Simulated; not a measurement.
# Mo(100) / 1 layer NaF / Mo(100) under bias, part 2 of 2

Wanted: I(V), the biased transmission and the potential profile of Mo(100) / 1 layer NaF / Mo(100).

unnamed code; plane-wave DFT, PBE+D3(BJ), PAW files; relaxation of a short slab with its lowest layers held; PAW set soft_1 (the session's first sound run).

So far. Step 2 (Relaxation of a short slab): One spacing between layers goes from 2.90 Å at the start to 2.35 Å. The largest force component on a free atom ends at 0.0075 eV/Å, under the tolerance of 0.03, after 16 steps.

## Step 3: Current against voltage

Bulk layers are now laid under and over the relaxed middle, so that the leads repeat exactly. The density is solved on a 6×6 mesh with one point along the slab's normal, since vacuum closes the cell; the transmission takes a finer 16×16 mesh, because tunnelling weighs small parts of the zone. The current is taken at 300 K, and the energy step of 0.036 eV resolves that Fermi function; the density is filled with the wider smearing of 0.1 eV, which the coarser mesh needs. The outer part of each lead acts as a reservoir.

This step: plane-wave DFT, PBE, PAW files; density and current solved under bias between two reservoirs (Landauer), middle relaxed in a short slab, bulk layers laid on; PAW set soft_1.

System of this step: Mo(100) / 1 layer NaF / Mo(100). The cell holds 31 atoms: 29 Mo, 1 F and 1 Na. Cell: a = 3.147 Å, b = 3.147 Å, c = 60.821 Å, α = 90.0°, β = 90.0°, γ = 90.0°. It derives from NaF and Mo. Regions: left lead, 15 atoms (15 Mo); barrier, 2 atoms (1 F and 1 Na); right lead, 14 atoms (14 Mo). Vacuum lies along c.

File input.yaml:

```yaml
crystal:
  lattice:
    - [3.147, 0.0, 0.0]
    - [0.0, 3.147, 0.0]
    - [0.0, 0.0, 60.8212042871]
  atoms:
    - { symbol: Mo, position: [0.0, 0.0, 0.1150914403] }
    - { symbol: Mo, position: [0.5, 0.5, 0.1409623519] }
    - { symbol: Mo, position: [0.0, 0.0, 0.1668332635] }
    - { symbol: Mo, position: [0.5, 0.5, 0.1927041751] }
    - { symbol: Mo, position: [0.0, 0.0, 0.2185750867] }
    - { symbol: Mo, position: [0.5, 0.5, 0.2444459983] }
    - { symbol: Mo, position: [0.0, 0.0, 0.2703169099] }
    - { symbol: Mo, position: [0.5, 0.5, 0.2961878215] }
    - { symbol: Mo, position: [0.0, 0.0, 0.3220587331] }
    - { symbol: Mo, position: [0.5, 0.5, 0.3479296447] }
    - { symbol: Mo, position: [0.0, 0.0, 0.3738005563] }
    - { symbol: Mo, position: [0.5, 0.5, 0.399671468] }
    - { symbol: Mo, position: [0.0, 0.0, 0.4255423796] }
    - { symbol: Mo, position: [0.5, 0.5, 0.4522202076] }
    - { symbol: Mo, position: [0.0, 0.0, 0.4748742724] }
    - { symbol: F, position: [0.0, 0.0, 0.5135482798] }
    - { symbol: Na, position: [0.5, 0.5, 0.5136347056] }
    - { symbol: Mo, position: [0.0, 0.0, 0.5523354703] }
    - { symbol: Mo, position: [0.5, 0.5, 0.5744576204] }
    - { symbol: Mo, position: [0.0, 0.0, 0.600328532] }
    - { symbol: Mo, position: [0.5, 0.5, 0.6261994437] }
    - { symbol: Mo, position: [0.0, 0.0, 0.6520703553] }
    - { symbol: Mo, position: [0.5, 0.5, 0.6779412669] }
    - { symbol: Mo, position: [0.0, 0.0, 0.7038121785] }
    - { symbol: Mo, position: [0.5, 0.5, 0.7296830901] }
    - { symbol: Mo, position: [0.0, 0.0, 0.7555540017] }
    - { symbol: Mo, position: [0.5, 0.5, 0.7814249133] }
    - { symbol: Mo, position: [0.0, 0.0, 0.8072958249] }
    - { symbol: Mo, position: [0.5, 0.5, 0.8331667365] }
    - { symbol: Mo, position: [0.0, 0.0, 0.8590376481] }
    - { symbol: Mo, position: [0.5, 0.5, 0.8849085597] }
kpoints:
  mp_grid: { grid: [6, 6, 1] }
hamiltonian:
  xc: pbe
  pseudopotentials: { kind: paw, paw: { folder: soft_1 } }
scf:
  occupations: { method: fermi_dirac, width: 0.1 }
  max_iter: 80
output:
  current_voltage:
    leads: [[5, 7], [24, 26]]
    bias: [0.25, 0.5, 1.0]
    kmesh: [16, 16]
    de: 0.036
    electrode_ends: [14, 17]
  write_potential: true
  write_density: true
  volumetric_format: npy
  elf: true
```

The run is started by

```bash
$ dft run input.yaml --threads 4 --pin off --max-ram 15360MiB --backend cpu --events-out ev --progress --plain --runs-dir out
```

Numbers of over 12 decimals in the logs are rounded to 6 here.

What it wrote:

```text
[...]
Crystal: 31 atoms, lattice volume = 602.349 Å³
Basis set: ecut = 420 eV, 11851 PW (Γ)
Bands: 254, of which v1, the nominal top of the filled ones, is band 211 counted from 1 (210 counted from 0)
Symmetry: 8 space group operations
[...]
k-points: 10 of 36
[...]
SCF iter   1: F=—  HF=-146037.208106 eV  |F-HF|=—  |Δ(HF+E_count)|=         —  Δρ=9.77e-2  dr2=6.12e2  ethr=3.10e-3  ⟨swp⟩=7.4  Hψ=10112  notcnv=0
[...]
SCF iter  13: F=-146015.368370 eV  HF=-146015.368370 eV  |F-HF|=1.63e-8  |Δ(HF+E_count)|=   9.49e-9  Δρ=1.28e-6  dr2=2.41e-8  ethr=2.37e-11  ⟨swp⟩=8.7  Hψ=6629  notcnv=0
SCF 1 converged in 13 iterations: F = -146015.368370 eV  dr2 = 2.41e-8
[...]
bias +0 V, iteration  1: dr2 4.81e-2 eV, mean Fermi level 15.3074 eV
bias +0 V, iteration  2: dr2 4.41e-3 eV, mean Fermi level 15.3095 eV
bias +0 V, iteration  3: dr2 1.05e-3 eV, mean Fermi level 15.3093 eV
bias +0 V, iteration  4: dr2 9.43e-5 eV, mean Fermi level 15.3096 eV
bias +0 V, iteration  5: dr2 1.09e-5 eV, mean Fermi level 15.3099 eV
bias +0 V, iteration  6: dr2 5.60e-7 eV, mean Fermi level 15.3100 eV
bias +0 V, iteration  7: dr2 7.41e-8 eV, mean Fermi level 15.3100 eV
bias +0.25 V, iteration  1: dr2 8.69e1 eV, mean Fermi level 15.3033 eV
bias +0.25 V, iteration  2: dr2 1.49e1 eV, mean Fermi level 15.3070 eV
bias +0.25 V, iteration  3: dr2 4.71e-1 eV, mean Fermi level 15.3068 eV
bias +0.25 V, iteration  4: dr2 1.56e-2 eV, mean Fermi level 15.3064 eV
bias +0.25 V, iteration  5: dr2 3.01e-3 eV, mean Fermi level 15.3065 eV
bias +0.25 V, iteration  6: dr2 1.61e-4 eV, mean Fermi level 15.3065 eV
bias +0.25 V, iteration  7: dr2 6.55e-5 eV, mean Fermi level 15.3065 eV
bias +0.25 V, iteration  8: dr2 4.73e-6 eV, mean Fermi level 15.3065 eV
bias +0.25 V, iteration  9: dr2 5.55e-7 eV, mean Fermi level 15.3065 eV
bias +0.25 V, iteration 10: dr2 8.85e-8 eV, mean Fermi level 15.3065 eV
bias +0.5 V, iteration  1: dr2 2.98e-1 eV, mean Fermi level 15.3026 eV
bias +0.5 V, iteration  2: dr2 4.89e-2 eV, mean Fermi level 15.3023 eV
bias +0.5 V, iteration  3: dr2 2.21e-3 eV, mean Fermi level 15.3025 eV
bias +0.5 V, iteration  4: dr2 1.34e-4 eV, mean Fermi level 15.3025 eV
bias +0.5 V, iteration  5: dr2 3.27e-5 eV, mean Fermi level 15.3025 eV
bias +0.5 V, iteration  6: dr2 2.06e-6 eV, mean Fermi level 15.3025 eV
bias +0.5 V, iteration  7: dr2 9.23e-7 eV, mean Fermi level 15.3025 eV
bias +0.5 V, iteration  8: dr2 1.48e-7 eV, mean Fermi level 15.3025 eV
bias +0.5 V, iteration  9: dr2 1.94e-8 eV, mean Fermi level 15.3025 eV
bias +1 V, iteration  1: dr2 3.73e-2 eV, mean Fermi level 15.2947 eV
bias +1 V, iteration  2: dr2 4.68e-2 eV, mean Fermi level 15.2937 eV
bias +1 V, iteration  3: dr2 1.01e-2 eV, mean Fermi level 15.2944 eV
bias +1 V, iteration  4: dr2 1.67e-3 eV, mean Fermi level 15.2945 eV
bias +1 V, iteration  5: dr2 4.97e-5 eV, mean Fermi level 15.2945 eV
bias +1 V, iteration  6: dr2 1.02e-5 eV, mean Fermi level 15.2945 eV
bias +1 V, iteration  7: dr2 1.09e-6 eV, mean Fermi level 15.2945 eV
bias +1 V, iteration  8: dr2 5.68e-8 eV, mean Fermi level 15.2945 eV
transmission: 243 of 2430 steps passed
transmission: 486 of 2430 steps passed
[...]
transmission: 2430 of 2430 steps passed
[...]
SCF converged after 13 iterations
Free energy (F): -146015.368370 eV
[...]
Internal energy: -146014.601757 eV  (E = F + TS)
E sigma→0 (E₀):  -146014.985064 eV
Entropy (-TS):   -0.766613 eV (-24.729 meV/atom)
Fermi energy:    15.309210 eV
[...]
--- Band table (eV; the first three rows and the last of 10) ---
  k-point 0: bands = [... 207 lower, 14.7630, 14.7630, 14.8846, 14.9305, 14.9305, 14.9593, 15.0176, 15.1322, ... 39 higher]
  k-point 1: bands = [... 207 lower, 14.9160, 15.1224, 15.1873, 15.3496, 15.3877, 15.3927, 15.4574, 15.4857, ... 39 higher]
  k-point 2: bands = [... 207 lower, 14.9259, 14.9763, 15.0759, 15.1299, 15.1688, 15.1867, 15.3420, 15.5147, ... 39 higher]
  k-point 9: bands = [... 207 lower, 16.8442, 16.8561, 16.8592, 17.0126, 17.0327, 17.0414, 17.0485, 17.0878, ... 39 higher]
--- Current–voltage curve ---
  leads      : [5, 7] from 7.00 to 25.88 and [24, 26] from 34.94 to 53.82 Å, reservoirs outside 19.02 and 41.81
  electrodes : end at 28.88 and 33.59 Å
  density    : 391 bands, filled at a thermal energy of 1.000e-1 eV; current at 300 K
  bias (V)   current (A)   every other point   every other energy   edges, levels   drop (V)   electrons moved   misfit (meV)   iterations
        +0      0.0000e0            0.0000e0             0.0000e0        0.0000e0     +0.000            0.00e0           74.1   7
     +0.25     6.9288e-7           8.4306e-7            6.9433e-7       1.3880e-8     +0.240           3.84e-3           75.9   10
      +0.5     1.5441e-6           1.5936e-6            1.5340e-6       7.8200e-9     +0.487           9.27e-3           73.2   9
        +1     3.1247e-6           3.3075e-6            3.1112e-6       2.1596e-8     +0.964           1.96e-2           72.8   8
  At 0 V the conductance is 3.1389e-6 S, 3.1694e13 S/m².
```

It took 37 min on 4 threads of Arm Neoverse V1, shared host; peak memory 5.8 GiB.

The column dr2 measures how far the density is from self-consistency, as an energy; F and HF (Harris–Foulkes) agree once it is small.

This step gave:

| Property | Result |
| --- | --- |
| free energy | -146015.3684 eV |
| energy at zero smearing | -146014.9851 eV |
| Fermi energy | 15.31 eV |
| conductance at 0 V | 3.17e13 S/m² |
| conductance at 0 V per cell | 0.04051 G₀ |
| current at 0.25 V | 6.93e-7 A |
| voltage drop at 0.25 V | 0.2396 V |
| current at 0.5 V | 1.54e-6 A |
| voltage drop at 0.5 V | 0.4872 V |
| current at 1 V | 3.12e-6 A |
| voltage drop at 1 V | 0.9644 V |
| cell area | 9.904 Å² |
| I/V at the lowest positive bias, per cell | 0.03577 G₀ |

Cell area 9.904 Å². The current through one cell, I by bias:

| bias (V) | current through one cell, I (μA) |
| --- | --- |
| 0.000 | 0 |
| 0.250 | 0.693 |
| 0.500 | 1.54 |
| 1.000 | 3.12 |

Curves for up to five of the biases; the window between the two Fermi levels is ±V/2. Transmission per spin, zone mean against energy, zero at the mean Fermi level; read off at these points:

| energy (eV) | 0 V | 0.25 V | 0.5 V | 1 V |
| --- | --- | --- | --- | --- |
| -0.792 | - | - | - | 0.0376 |
| -0.684 | - | - | - | 0.0336 |
| -0.576 | - | - | - | 0.0275 |
| -0.468 | - | - | 0.0536 | 0.0261 |
| -0.324 | - | 0.0744 | 0.0404 | 0.0229 |
| -0.216 | 0.0566 | 0.0405 | 0.0450 | 0.0265 |
| -0.144 | 0.0622 | 0.0303 | 0.0362 | 0.0289 |
| -0.108 | 0.0537 | 0.0337 | 0.0297 | 0.0335 |
| 0.000 | 0.0394 | 0.0416 | 0.0513 | 0.0500 |
| 0.108 | 0.0445 | 0.0366 | 0.0385 | 0.0329 |
| 0.216 | 0.0441 | 0.0434 | 0.0454 | 0.0401 |
| 0.324 | - | 0.0439 | 0.0563 | 0.0509 |
| 0.468 | - | - | 0.0725 | 0.0807 |
| 0.576 | - | - | - | 0.0936 |
| 0.684 | - | - | - | 0.0919 |
| 0.792 | - | - | - | 0.0852 |

Open channels of the leads at 0 V, zone mean against energy, zero at the Fermi level:

| energy (eV) | channels left | channels right |
| --- | --- | --- |
| -0.288 | 1.57 | 1.57 |
| -0.252 | 1.57 | 1.57 |
| -0.216 | 1.57 | 1.57 |
| -0.180 | 1.60 | 1.57 |
| -0.144 | 1.70 | 1.63 |
| -0.108 | 1.63 | 1.63 |
| -0.072 | 1.66 | 1.66 |
| -0.036 | 1.65 | 1.65 |
| 0.000 | 1.65 | 1.65 |
| 0.036 | 1.70 | 1.66 |
| 0.072 | 1.70 | 1.70 |
| 0.108 | 1.70 | 1.70 |
| 0.144 | 1.54 | 1.54 |
| 0.180 | 1.66 | 1.70 |
| 0.216 | 1.82 | 1.82 |
| 0.252 | 1.90 | 1.90 |
| 0.288 | 2.02 | 2.02 |

Hartree potential energy less that at 0 V, planar mean against z:

| z (Å) | 0.25 V (eV) | 0.5 V (eV) | 1 V (eV) |
| --- | --- | --- | --- |
| 0 | -0.00349 | -0.00717 | -0.0147 |
| 2 | 0.0485 | 0.0971 | 0.194 |
| 4 | 0.0987 | 0.198 | 0.396 |
| 6 | 0.124 | 0.248 | 0.495 |
| 8 | 0.121 | 0.242 | 0.484 |
| 10 | 0.121 | 0.242 | 0.484 |
| 12 | 0.121 | 0.242 | 0.483 |
| 14 | 0.120 | 0.241 | 0.480 |
| 16 | 0.120 | 0.240 | 0.477 |
| 18 | 0.119 | 0.239 | 0.476 |
| 20 | 0.118 | 0.238 | 0.472 |
| 22 | 0.118 | 0.238 | 0.473 |
| 24 | 0.113 | 0.234 | 0.467 |
| 26 | 0.113 | 0.235 | 0.468 |
| 28 | 0.105 | 0.227 | 0.446 |
| 30 | 0.0653 | 0.176 | 0.377 |
| 32 | -0.0508 | -0.108 | -0.231 |
| 34 | -0.113 | -0.246 | -0.503 |
| 36 | -0.117 | -0.251 | -0.493 |
| 38 | -0.121 | -0.249 | -0.490 |
| 40 | -0.121 | -0.250 | -0.494 |
| 42 | -0.121 | -0.248 | -0.488 |
| 44 | -0.124 | -0.250 | -0.496 |
| 46 | -0.125 | -0.253 | -0.503 |
| 48 | -0.127 | -0.255 | -0.509 |
| 50 | -0.128 | -0.257 | -0.514 |
| 52 | -0.128 | -0.258 | -0.516 |
| 54 | -0.129 | -0.257 | -0.516 |
| 56 | -0.122 | -0.245 | -0.493 |
| 58 | -0.0765 | -0.154 | -0.309 |
| 60 | -0.0248 | -0.0500 | -0.101 |

Valence density in the ca plane at fractional y = 0.000, with atoms of Mo and F within 0.2 Å of it. It is the smooth field of the valence electrons, not physical close to the nuclei.

Ten even steps from '0' (0 e/Å³) to '9' (12 e/Å³), each cell a mean:
```
30000034420000245300026300024430000245300000
10000011100000012100001000001110000012100000
00000000000000000000000000000000000000000000
00000000000000000000000000000000000000000000
00000000000000000000000000000000000000000000
00000000000000000000000000000000000000000000
20000023310000133200013100013320000133200000
31000035520000255300049510025531000255310000
```
Columns run along c (16.0 Å, from fractional 0.38 to 0.65 of the cell), rows up along a (3.1 Å). Atoms in or near the plane, at fractional coordinates: Mo at (0.43, 0.00), Mo at (0.47, 0.00), F at (0.51, 0.00), Mo at (0.55, 0.00), Mo at (0.60, 0.00).

Electrostatic potential energy in the ca plane at fractional y = 0.000, with atoms of Mo and F within 0.2 Å of it. With pseudopotentials it is smooth inside the atoms' cores, unlike the true potential.

Ten even steps from '0' (-59 eV) to '9' (17 eV), each cell a mean:
```
26999620037997300269953489730026997300269996
58999864469999644689998899864468999643589998
99999998899999988999999999998899999988999999
99999999999999999999999999999999999999999999
99999999999999999999999999999999999999999999
79999976689999876799999999986689999866799999
37999731248998521479975699842147998521379997
16999610027997200168843479720016997200169996
```
Columns run along c (16.0 Å, from fractional 0.38 to 0.65 of the cell; values clipped at the 3rd and 97th percentile), rows up along a (3.1 Å). Atoms in or near the plane, at fractional coordinates: Mo at (0.43, 0.00), Mo at (0.47, 0.00), F at (0.51, 0.00), Mo at (0.55, 0.00), Mo at (0.60, 0.00).

ELF in the ca plane at fractional y = 0.000, with atoms of Mo and F within 0.2 Å of it. It is the smooth field of the valence electrons, not physical close to the nuclei.

Values, 5 rows by 16 columns, each cell a mean:
```
0.57 0.49 0.31 0.50 0.55 0.32 0.50 0.58 0.35 0.75 0.28 0.62 0.45 0.33 0.62 0.41
0.27 0.30 0.43 0.29 0.27 0.42 0.32 0.27 0.15 0.36 0.14 0.28 0.34 0.39 0.26 0.33
0.35 0.39 0.40 0.38 0.34 0.39 0.38 0.31 0.12 0.05 0.16 0.32 0.40 0.39 0.32 0.41
0.34 0.33 0.42 0.33 0.34 0.41 0.35 0.36 0.20 0.57 0.16 0.39 0.35 0.38 0.37 0.33
0.57 0.51 0.27 0.52 0.56 0.28 0.51 0.57 0.39 0.70 0.32 0.61 0.46 0.31 0.60 0.44
```
Columns run along c (16.0 Å, from fractional 0.36 to 0.63 of the cell), rows up along a (3.1 Å). Atoms in or near the plane, at fractional coordinates: Mo at (0.37, 0.00), Mo at (0.43, 0.00), Mo at (0.47, 0.00), F at (0.51, 0.00), Mo at (0.55, 0.00), Mo at (0.60, 0.00).

The biased cycles converged, and the potential of a lead differs from one period to the next by at most 76 meV, more than the few hundredths of an eV wanted.

By hand: at 1 V the transmission averages 0.0392 per spin between −V/2 and V/2, so I ≈ G0 T V = 7.748×10⁻⁵ S × 0.0392 × 1 V = 3.0e-6 A, against 3.1e-6 A from the program's sum.

## Step 4: Slope of the curve

This step: plane-wave DFT, PBE, PAW files; density and current solved under bias between two reservoirs (Landauer), differences of the sweep; PAW set soft_1.

Table of dI/dV by differences by bias:

| bias (V) | dI/dV by differences (G0 a cell) |
| --- | --- |
| 0.125 | 0.0358 |
| 0.375 | 0.0439 |
| 0.750 | 0.0408 |

## Step 5: Results

```json
{
 "conductance at 0 V": "3.2e13 S/m²",
 "current density at 0.25 V": "7.00e12 A/m²",
 "current density at 0.5 V": "1.56e13 A/m²",
 "current density at 1 V": "3.16e13 A/m²",
 "voltage drop at 1 V": "0.964 V"
}
```

What this shows: The junction passes 3.2e13 A/m² at 1 V and has a conductance of 3.2e13 S/m² at 0 V. With 0.041 G0 per surface cell the junction is in the tunnelling regime. 96.4 % of the bias falls between the cuts in the two leads at 1 V, the rest at the reservoirs. I/V changes by a factor of 1.1 from 0.25 to 1 V: the curve is close to ohmic. The leads' potential fails to repeat by up to 76 meV, more than the few hundredths of an eV wanted. On every other k-point the current differs by up to 22 % (at 0.25 V), so the mesh isn't converged. A semilocal functional makes the barrier's gap too small, which is expected to leave the current too high. The NaF is strained by -4.0 % in plane.

[Logs are printed without paths, hosts, clocks, repeated set-up lines and the standing remarks that a program may print on its own settings, such as how far it seeks lower states.]

[Hosts, paths, dates, database ids (printed as entryN), source tags and the programs' standing remarks are cut or masked in the printed files.]
